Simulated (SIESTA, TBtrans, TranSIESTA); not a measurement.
# Transport through two K(100) faces with their outer planes 2.6 Å apart, first of a series, part 2 of 3

How does the conductance change along a series of junctions, the first being two K(100) faces with their outer planes 2.6 Å apart? The current runs along the third cell vector; the first and last atoms are layers of the leads.

SIESTA 5.4.2 and TBtrans 5.4.2; LDA, numerical atomic orbitals (DZP), PseudoDojo norm-conserving files converted to PSML; Green functions with half-infinite leads (the session's first sound run).

So far. Step 2 (The electrode): SIESTA lists orbital radii in bohr. The longest on the lead's atoms, 9.87 bohr, is 5.22 Å, so two such orbitals overlap up to 10.45 Å; the nearest atoms of layers two apart are 13.72 Å apart. The projectors of the pseudopotentials let the Hamiltonian reach a little farther than the overlap. Step 3 (Self-consistent junction, 0 V, case gap 2.6 Å): This run is periodic; the leads' self-energies come in only at the next step.

## Step 4: Transmission at zero bias, case gap 2.6 Å

This step: LDA, numerical atomic orbitals (DZP), PseudoDojo norm-conserving files converted to PSML; Hamiltonian of the periodic cell between leads' self-energies (TBtrans 5.4.2).

T(E) comes from the Green function of the saved Hamiltonian with both leads attached, energy by energy.

Contents of TBT.fdf:

```
TS.Voltage 0 eV
TBT.HS DEV.TSHS
%block TBT.k
  10 0 0 0.0
  0 10 0 0.0
  0 0 1 0.0
%endblock TBT.k
%block TBT.Contour.line
  from -1.02 eV to 1.02 eV
  delta 0.04 eV
  method mid-rule
%endblock TBT.Contour.line
TBT.T.Bulk true
TBT.DOS.Gf true
TBT.T.Eig 0
TBT.Elecs.Eta 0.0001 eV
%include DEV.fdf
```

On the command line:

```bash
> OMP_NUM_THREADS=1 mpirun -n 2 tbtrans TBT.fdf > s0.tbt0.out
```

Log:

```text
[set-up: chosen lines alone; mixer, timer, moment and ruler lines and repeats of a warning are left out throughout]
                           *  WELCOME TO TBtrans  *
reinit: Reading from file TBT.fdf
reinit: System Label: DEV
tbt: Number of transport k-points = 52
tbt: Electronic temperature (reference)             =  300.0000 K
tbt: No applied bias
tbt:           >> Electrodes <<
tbt: >> Left
tbt:   Chemical shift                               =    0.000000 eV
tbt:   Electronic temperature                       =  300.000000 K
tbt:   Electrode self-energy imaginary Eta          =  0.1000E-03 eV
tbt: >> Right
tbt:   Chemical shift                               =    0.000000 eV
tbt:   Electronic temperature                       =  300.000000 K
tbt:   Electrode self-energy imaginary Eta          =  0.1000E-03 eV
ts:              >> TBtrans contour <<
 Left principal cell is perfect!
 Right principal cell is perfect!
Region (4): [A]-device
  [ 5 -- 8 ]
  [ 1 -- 4 ]
  [ 5 -- 8 ]
  [ 9 -- 12 ]
  [ 5 -- 8 ]
Region (2): [TRI] device region
tbt: [memory] sum of electrode and sparse: 827.023 kB
tbt: Estimated file size of DEV.TBT.nc: 1.128 MB
[...]
Currents (ensure entire Fermi function window):
Left -> Right, V [V] / I [A]:  0.00000     V /  0.00000     A
Left -> Right, V [V] / P [W]:  0.00000     V /  0.00000     W
```

Wall time 9.1 s (2 MPI ranks of Arm Neoverse V1, shared host); peak memory 0.17 GiB.

Numbers from this step:

| Property | Result |
| --- | --- |
| transmission at the Fermi level | 1.208 |
| open channels of the lead | 1.209 |
| conductance | 1.200 G₀ |
| conductance per area | 3.34e14 S/m² |
| thermopower | -2.925 μV/K |

One spin. The transmission by energy, zero at the Fermi level:

```
energy (eV)  transmission
     -1.000         0.684
     -0.960         0.688
     -0.880         0.690
     -0.840         0.690
     -0.800         0.690
     -0.720         0.797
     -0.680         0.845
     -0.640         0.886
     -0.560         0.889
     -0.520         0.890
     -0.440         0.968
     -0.400         0.969
     -0.360         0.970
     -0.280          1.01
     -0.240          1.01
     -0.200          1.08
     -0.120          1.09
     -0.080          1.13
     -0.040          1.20
      0.000          1.21
      0.040          1.21
      0.080          1.21
      0.120          1.28
      0.200          1.37
      0.240          1.37
      0.280          1.37
      0.360          1.37
      0.400          1.44
      0.440          1.45
      0.520          1.45
      0.560          1.45
      0.640          1.47
      0.680          1.60
      0.720          1.61
      0.760          1.67
      0.800          1.53
      0.840          1.68
      0.880          1.77
      0.960          1.61
      1.000          1.77
```

At the mean Fermi level; k in fractions of b1, b2. Transmission by k, the first 40 of 52 rows:

```
  k1   k2  weight       t
-0.4    0    0.02   1.994
-0.3    0    0.02  0.9999
-0.2    0    0.02       1
-0.1    0    0.02       1
   0    0    0.01       1
 0.5    0    0.01       2
-0.4  0.1    0.02   1.979
-0.3  0.1    0.02  0.9999
-0.2  0.1    0.02  0.9999
-0.1  0.1    0.02       1
   0  0.1    0.02       1
 0.1  0.1    0.02       1
 0.2  0.1    0.02  0.9999
 0.3  0.1    0.02  0.9999
 0.4  0.1    0.02   1.979
 0.5  0.1    0.02       2
-0.4  0.2    0.02  0.9999
-0.3  0.2    0.02  0.9998
-0.2  0.2    0.02  0.9999
-0.1  0.2    0.02  0.9999
   0  0.2    0.02       1
 0.1  0.2    0.02  0.9999
 0.2  0.2    0.02  0.9999
 0.3  0.2    0.02  0.9998
 0.4  0.2    0.02  0.9999
 0.5  0.2    0.02       2
-0.4  0.3    0.02  0.9999
-0.3  0.3    0.02  0.9999
-0.2  0.3    0.02  0.9998
-0.1  0.3    0.02  0.9999
   0  0.3    0.02  0.9999
 0.1  0.3    0.02  0.9999
 0.2  0.3    0.02  0.9998
 0.3  0.3    0.02  0.9999
 0.4  0.3    0.02  0.9999
 0.5  0.3    0.02   1.998
-0.4  0.4    0.02  0.9999
-0.3  0.4    0.02  0.9999
-0.2  0.4    0.02  0.9999
-0.1  0.4    0.02   1.979
```

Mulliken DOS an atom, one spin over height of the atomic layer and energy from the Fermi level.

Values in states/eV, 22 rows by 4 columns, each cell a mean:
```
0.419 0.466 0.466 0.419
0.390 0.450 0.450 0.390
0.390 0.454 0.454 0.390
0.368 0.433 0.433 0.368
0.287 0.330 0.330 0.287
0.287 0.331 0.331 0.287
0.311 0.363 0.363 0.311
0.278 0.323 0.323 0.278
0.304 0.357 0.357 0.304
0.338 0.403 0.403 0.338
0.256 0.303 0.303 0.256
0.273 0.328 0.328 0.273
0.246 0.294 0.294 0.246
0.230 0.274 0.274 0.230
0.220 0.262 0.262 0.220
0.219 0.262 0.262 0.219
0.219 0.263 0.263 0.219
0.221 0.268 0.268 0.221
0.270 0.334 0.334 0.270
0.147 0.177 0.177 0.147
0.160 0.193 0.193 0.160
0.189 0.230 0.230 0.189
```
Columns: height of the atomic layer (Å) from 11.9 to 19.8; rows upwards: energy from the Fermi level (eV) from -1 to 1.

One spin. The open channels of the lead by energy, zero at the Fermi level:

```
energy (eV)  open channels of the lead
     -1.000                      0.689
     -0.920                      0.690
     -0.800                      0.690
     -0.720                      0.809
     -0.600                      0.889
     -0.520                      0.889
     -0.440                      0.969
     -0.320                       1.01
     -0.240                       1.01
     -0.160                       1.09
     -0.040                       1.21
      0.000                       1.21
      0.040                       1.21
      0.160                       1.37
      0.240                       1.37
      0.320                       1.37
      0.440                       1.45
      0.520                       1.45
      0.600                       1.45
      0.720                       1.61
      0.800                       1.53
      0.920                       1.61
      1.000                       1.77
```

One spin; device region. Table of density of states, device by energy, zero at the Fermi level; read off at these points:

energy (eV), density of states, device (states/eV) and a bar from the least value:
```
   -1.000       0.91 #####
   -0.920       0.74 ##
   -0.880       0.70 #
   -0.800       0.65 
   -0.720       1.09 #########
   -0.640       1.06 ########
   -0.600       0.96 ######
   -0.520       0.87 ####
   -0.440       0.99 #######
   -0.360       0.90 #####
   -0.320       1.02 #######
   -0.240       0.91 #####
   -0.160       1.05 ########
   -0.120       1.11 #########
   -0.040       1.31 #############
    0.000       1.18 ##########
    0.040       1.12 #########
    0.120       1.37 ##############
    0.160       1.68 ####################
    0.240       1.30 #############
    0.320       1.20 ###########
    0.360       1.17 ##########
    0.400       1.43 ###############
    0.440       1.32 #############
    0.520       1.23 ###########
    0.600       1.18 ##########
    0.640       1.33 #############
    0.680       1.76 ######################
    0.720       1.51 #################
    0.760       1.86 ########################
    0.800       1.48 ################
    0.840       1.82 #######################
    0.880       1.73 #####################
    0.920       1.49 ################
    1.000       2.19 ##############################
```

The conductance is 1.20 G0. By hand: With G0 = 2e²/h = 77.48 µS, G = 1.20 × 77.48 µS = 93.0 µS, a resistance of 10.8 kΩ a cell. Per area that is a resistance of 0.00300 Ω µm².

## Step 5: Self-consistent junction, 0 V, case gap 3.1 Å

This step: LDA, numerical atomic orbitals (DZP), PseudoDojo norm-conserving files converted to PSML; periodic run of the junction (SIESTA 5.4.2).

Changed here: gap 3.1 Å.

Contents of DEV.fdf:

```
SystemLabel DEV
NumberOfAtoms 12
NumberOfSpecies 1
%block ChemicalSpeciesLabel
  1 19 K
%endblock ChemicalSpeciesLabel
LatticeConstant 1.0 Ang
%block LatticeVectors
  5.280000 0.000000 0.000000
  0.000000 5.280000 0.000000
  0.000000 0.000000 32.140000
%endblock LatticeVectors
AtomicCoordinatesFormat Ang
%block AtomicCoordinatesAndAtomicSpecies
  0.000000 0.000000 1.320000 1
  2.640000 2.640000 3.960000 1
  0.000000 0.000000 6.600000 1
  2.640000 2.640000 9.240000 1
  0.000000 0.000000 11.880000 1
  2.640000 2.640000 14.520000 1
  0.000000 0.000000 17.620000 1
  2.640000 2.640000 20.260000 1
  0.000000 0.000000 22.900000 1
  2.640000 2.640000 25.540000 1
  0.000000 0.000000 28.180000 1
  2.640000 2.640000 30.820000 1
%endblock AtomicCoordinatesAndAtomicSpecies
XC.Functional LDA
XC.Authors PW92
PAO.BasisSize DZP
PAO.EnergyShift 0.01 Ry
PAO.SplitNorm 0.15
Mesh.Cutoff 300 Ry
ElectronicTemperature 300 K
Spin non-polarized
MaxSCFIterations 200
SCF.MustConverge true
SCF.DM.Tolerance 0.0001
SCF.H.Tolerance 0.001 eV
SCF.Mixer.Method Pulay
SCF.Mixer.Weight 0.05
SCF.Mixer.History 10
WriteMullikenPop 1
%block kgrid.MonkhorstPack
  6 0 0 0.0
  0 6 0 0.0
  0 0 2 0.0
%endblock kgrid.MonkhorstPack
%block TS.Elecs
  Left
  Right
%endblock TS.Elecs
%block TS.Elec.Left
  HS ELEC.TSHS
  chemical-potential Left
  semi-inf-direction -A3
  electrode-position 1
  bulk true
  Eta 0.0001 eV
  Out-of-core true
  tbt.Out-of-core false
%endblock TS.Elec.Left
%block TS.Elec.Right
  HS ELEC.TSHS
  chemical-potential Right
  semi-inf-direction +A3
  electrode-position end -1
  bulk true
  Eta 0.0001 eV
  Out-of-core true
  tbt.Out-of-core false
%endblock TS.Elec.Right
%block TS.ChemPots
  Left
  Right
%endblock TS.ChemPots
%block TS.ChemPot.Left
  mu V/2
  contour.eq
    begin
      C-Left
      T-Left
    end
%endblock TS.ChemPot.Left
%block TS.Contour.C-Left
  part circle
  from -60.0 eV + V/2 to -10 kT + V/2
  points 40
  method g-legendre
%endblock TS.Contour.C-Left
%block TS.Contour.T-Left
  part tail
  from prev to inf
  points 10
  method g-fermi
%endblock TS.Contour.T-Left
%block TS.ChemPot.Right
  mu -V/2
  contour.eq
    begin
      C-Right
      T-Right
    end
%endblock TS.ChemPot.Right
%block TS.Contour.C-Right
  part circle
  from -60.0 eV - V/2 to -10 kT - V/2
  points 40
  method g-legendre
%endblock TS.Contour.C-Right
%block TS.Contour.T-Right
  part tail
  from prev to inf
  points 10
  method g-fermi
%endblock TS.Contour.T-Right
TS.Elecs.Neglect.Principal true
TS.Contours.Eq.Pole 2.5 eV
%block TS.Contours.nEq
  neq
%endblock TS.Contours.nEq
%block TS.Contour.nEq.neq
  part line
  from -|V|/2 - 5 kT to |V|/2 + 5 kT
  delta 0.02 eV
  method mid-rule
%endblock TS.Contour.nEq.neq
Diag.ParallelOverK true
SaveElectrostaticPotential true
DM.UseSaveDM true
SolutionMethod diagon
TS.HS.Save true
```

On the command line:

```bash
> OMP_NUM_THREADS=1 mpirun -n 2 siesta DEV.fdf > s1.scf0.out
```

Log:

```text
[...]
initatomlists: Number of atoms, orbitals, and projectors:     12   108   216
siesta: k-grid: Number of k-points = 46
Attempting to read DM from file... Failed...
InitMesh: MESH = 60 x 60 x 360 = 1296000
[...]
iscf     Eharris(eV)        E_KS(eV)     FreeEng(eV)     dDmax    Ef(eV) dHmax(eV)
[...]
scf:   13    -9761.824820    -9761.824816    -9761.851859  0.000171 -2.786569  0.002971
   scf:   14    -9761.824813    -9761.824815    -9761.851856  0.000091 -2.786610  0.007375
   scf:   15    -9761.824816    -9761.824817    -9761.851859  0.000102 -2.786619  0.000054
   scf:   16    -9761.824817    -9761.824817    -9761.851859  0.000001 -2.786619  0.000005
[...]
SCF Convergence by DM+H criterion
max |DM_out - DM_in|         :     0.0000006189
max |H_out - H_in|      (eV) :     0.0000047302
SCF cycle converged after 16 iterations
siesta:         Total =   -9761.824817
siesta:         Fermi =      -2.786619
Job completed
```

Wall time 26 s (2 MPI ranks); peak memory 0.73 GiB.

Counted from each run's Fermi level, the end layer's on-site energies lie 0.0070 eV from those of the bulk electrode, a small step on average.

## Step 6: T(E) at 0 V, case gap 3.1 Å

This step: LDA, numerical atomic orbitals (DZP), PseudoDojo norm-conserving files converted to PSML; Hamiltonian of the periodic cell between leads' self-energies (TBtrans 5.4.2).

TBT.fdf is that of step 4.

On the command line:

```bash
> OMP_NUM_THREADS=1 mpirun -n 2 tbtrans TBT.fdf > s1.tbt0.out
```

Log:

```text
[set-up: chosen lines alone; mixer, timer, moment and ruler lines and repeats of a warning are left out throughout]
                           *  WELCOME TO TBtrans  *
reinit: Reading from file TBT.fdf
reinit: System Label: DEV
tbt: Number of transport k-points = 52
tbt: Electronic temperature (reference)             =  300.0000 K
tbt: No applied bias
tbt:           >> Electrodes <<
tbt: >> Left
tbt:   Chemical shift                               =    0.000000 eV
tbt:   Electronic temperature                       =  300.000000 K
[...]
tbt:   Chemical shift                               =    0.000000 eV
tbt:   Electronic temperature                       =  300.000000 K
tbt:   Electrode self-energy imaginary Eta          =  0.1000E-03 eV
ts:              >> TBtrans contour <<
 Left principal cell is perfect!
 Right principal cell is perfect!
Region (4): [A]-device
  [ 5 -- 8 ]
  [ 1 -- 4 ]
  [ 5 -- 8 ]
  [ 9 -- 12 ]
  [ 5 -- 8 ]
Region (2): [TRI] device region
tbt: [memory] sum of electrode and sparse: 827.023 kB
tbt: Estimated file size of DEV.TBT.nc: 1.128 MB
[...]
Currents (ensure entire Fermi function window):
Left -> Right, V [V] / I [A]:  0.00000     V /  0.00000     A
Left -> Right, V [V] / P [W]:  0.00000     V /  0.00000     W
```

Wall time 9.2 s (2 MPI ranks); peak memory 0.18 GiB.

One spin. Transmission against energy, zero at the Fermi level:

```
energy (eV)  transmission
     -1.000         0.631
     -0.920         0.655
     -0.880         0.659
     -0.800         0.666
     -0.720         0.735
     -0.640         0.832
     -0.600         0.845
     -0.520         0.858
     -0.440         0.928
     -0.360         0.939
     -0.320         0.965
     -0.240         0.982
     -0.160          1.05
     -0.120          1.06
     -0.040          1.15
      0.000          1.17
      0.040          1.17
      0.120          1.22
      0.160          1.26
      0.240          1.32
      0.320          1.34
      0.360          1.34
      0.440          1.41
      0.520          1.42
      0.600          1.43
      0.640          1.42
      0.720          1.56
      0.760          1.59
      0.800          1.47
      0.880          1.71
      0.920          1.56
      1.000          1.67
```

The conductance is 1.16 G0, 3.6 % under that of the case gap 2.6 Å. By hand: Mott's formula S = −(π²k²T/3e) d ln T/dE has the factor 7.33 µV/K × eV at 300 K; T(−0.05 eV) = 1.133 and T(+0.05 eV) = 1.174 give a slope of 0.362 per eV and S ≈ -2.65 µV/K, against -3.38 from the full integral. Per area that is a resistance of 0.00311 Ω µm², or 0.119 fΩ m² once the contact resistance of the lead's 1.203 channels (thermal mean) is taken off.

## Step 7: The junction at zero bias, case gap 3.6 Å

This step: LDA, numerical atomic orbitals (DZP), PseudoDojo norm-conserving files converted to PSML; periodic run of the junction (SIESTA 5.4.2).

Changed here: gap 3.6 Å.

DEV.fdf, as its differences from that of step 5:

```diff
@@ -10,3 +10,3 @@
   0.000000 5.280000 0.000000
-  0.000000 0.000000 32.140000
+  0.000000 0.000000 32.640000
 %endblock LatticeVectors
@@ -20,8 +20,8 @@
   2.640000 2.640000 14.520000 1
-  0.000000 0.000000 17.620000 1
-  2.640000 2.640000 20.260000 1
-  0.000000 0.000000 22.900000 1
-  2.640000 2.640000 25.540000 1
-  0.000000 0.000000 28.180000 1
-  2.640000 2.640000 30.820000 1
+  0.000000 0.000000 18.120000 1
+  2.640000 2.640000 20.760000 1
+  0.000000 0.000000 23.400000 1
+  2.640000 2.640000 26.040000 1
+  0.000000 0.000000 28.680000 1
+  2.640000 2.640000 31.320000 1
 %endblock AtomicCoordinatesAndAtomicSpecies
```

On the command line:

```bash
> OMP_NUM_THREADS=1 mpirun -n 2 siesta DEV.fdf > s2.scf0.out
```

Log:

```text
[...]
initatomlists: Number of atoms, orbitals, and projectors:     12   108   216
siesta: k-grid: Number of k-points = 46
Attempting to read DM from file... Failed...
InitMesh: MESH = 60 x 60 x 360 = 1296000
[...]
iscf     Eharris(eV)        E_KS(eV)     FreeEng(eV)     dDmax    Ef(eV) dHmax(eV)
[...]
scf:    9    -9761.693703    -9761.724080    -9761.751138  0.006184 -2.783773  0.440450
   scf:   10    -9761.737200    -9761.732522    -9761.759687  0.002664 -2.784397  0.170110
mix: Pulay -- inversion failed, > SVD [rank/size] 6 / 9
   scf:   11    -9761.733936    -9761.733911    -9761.761136  0.001485 -2.785051  0.003185
   scf:   12    -9761.733910    -9761.733911    -9761.761136  0.000026 -2.785095  0.000918
[...]
SCF Convergence by DM+H criterion
max |DM_out - DM_in|         :     0.0000255217
max |H_out - H_in|      (eV) :     0.0009179102
SCF cycle converged after 12 iterations
siesta:         Total =   -9761.733911
siesta:         Fermi =      -2.785095
Job completed
```

It took 21 s on 2 MPI ranks; peak memory 0.73 GiB.

Counted from each run's Fermi level, the end layer's on-site energies lie 0.0019 eV from those of the bulk electrode, a small step on average.

## Step 8: Transmission at zero bias, case gap 3.6 Å

This step: LDA, numerical atomic orbitals (DZP), PseudoDojo norm-conserving files converted to PSML; Hamiltonian of the periodic cell between leads' self-energies (TBtrans 5.4.2).

TBT.fdf is that of step 6.

On the command line:

```bash
> OMP_NUM_THREADS=1 mpirun -n 2 tbtrans TBT.fdf > s2.tbt0.out
```

Log:

```text
[set-up: chosen lines alone; mixer, timer, moment and ruler lines and repeats of a warning are left out throughout]
                           *  WELCOME TO TBtrans  *
reinit: Reading from file TBT.fdf
reinit: System Label: DEV
tbt: Number of transport k-points = 52
tbt: Electronic temperature (reference)             =  300.0000 K
tbt: No applied bias
tbt:           >> Electrodes <<
tbt: >> Left
tbt:   Chemical shift                               =    0.000000 eV
tbt:   Electronic temperature                       =  300.000000 K
[...]
tbt:   Chemical shift                               =    0.000000 eV
tbt:   Electronic temperature                       =  300.000000 K
tbt:   Electrode self-energy imaginary Eta          =  0.1000E-03 eV
ts:              >> TBtrans contour <<
 Left principal cell is perfect!
 Right principal cell is perfect!
Region (4): [A]-device
  [ 5 -- 8 ]
  [ 1 -- 4 ]
  [ 5 -- 7 ]
  [ 9 -- 12 ]
  [ 6 -- 8 ]
Region (2): [TRI] device region
tbt: [memory] sum of electrode and sparse: 814.211 kB
tbt: Estimated file size of DEV.TBT.nc: 1.127 MB
[...]
Currents (ensure entire Fermi function window):
Left -> Right, V [V] / I [A]:  0.00000     V /  0.00000     A
Left -> Right, V [V] / P [W]:  0.00000     V /  0.00000     W
```

The job ended after 9.3 s (2 MPI ranks; peak memory 0.18 GiB).

One spin. Transmission against energy, zero at the Fermi level:

energy (eV), transmission and a bar from the least value:
```
   -1.000       0.50 
   -0.960       0.52 #
   -0.880       0.55 ##
   -0.840       0.57 ##
   -0.800       0.58 ##
   -0.720       0.61 ###
   -0.680       0.64 ####
   -0.640       0.68 #####
   -0.560       0.73 #######
   -0.520       0.74 #######
   -0.440       0.80 #########
   -0.400       0.81 #########
   -0.360       0.83 ##########
   -0.280       0.87 ###########
   -0.240       0.88 ###########
   -0.200       0.91 ############
   -0.120       0.95 #############
   -0.080       0.97 ##############
   -0.040       1.00 ###############
    0.000       1.03 ###############
    0.040       1.05 ################
    0.080       1.06 #################
    0.120       1.09 #################
    0.200       1.15 ###################
    0.240       1.17 ####################
    0.280       1.19 ####################
    0.360       1.23 #####################
    0.400       1.25 ######################
    0.440       1.27 #######################
    0.520       1.31 ########################
    0.560       1.32 ########################
    0.640       1.32 ########################
    0.680       1.37 #########################
    0.720       1.42 ###########################
    0.760       1.44 ###########################
    0.800       1.32 ########################
    0.840       1.42 ###########################
    0.880       1.53 ##############################
    0.960       1.43 ###########################
    1.000       1.51 #############################
```

The conductance is 1.02 G0, 15 % under that of the case gap 2.6 Å. Per area that is a resistance of 0.00352 Ω µm², or 0.526 fΩ m² once the contact resistance of the lead's 1.203 channels (thermal mean) is taken off.

(Part 2 of 3 ends here.)

[Logs are printed without paths, hosts, clocks, repeated set-up lines and the standing remarks that a program may print on its own settings, such as how far it seeks lower states.]

[Hosts, paths, dates, database ids (printed as entryN), source tags and the programs' standing remarks are cut or masked in the printed files.]

[The hand estimate by Mott's formula is printed only where it lies within 25 % of the full integral.]
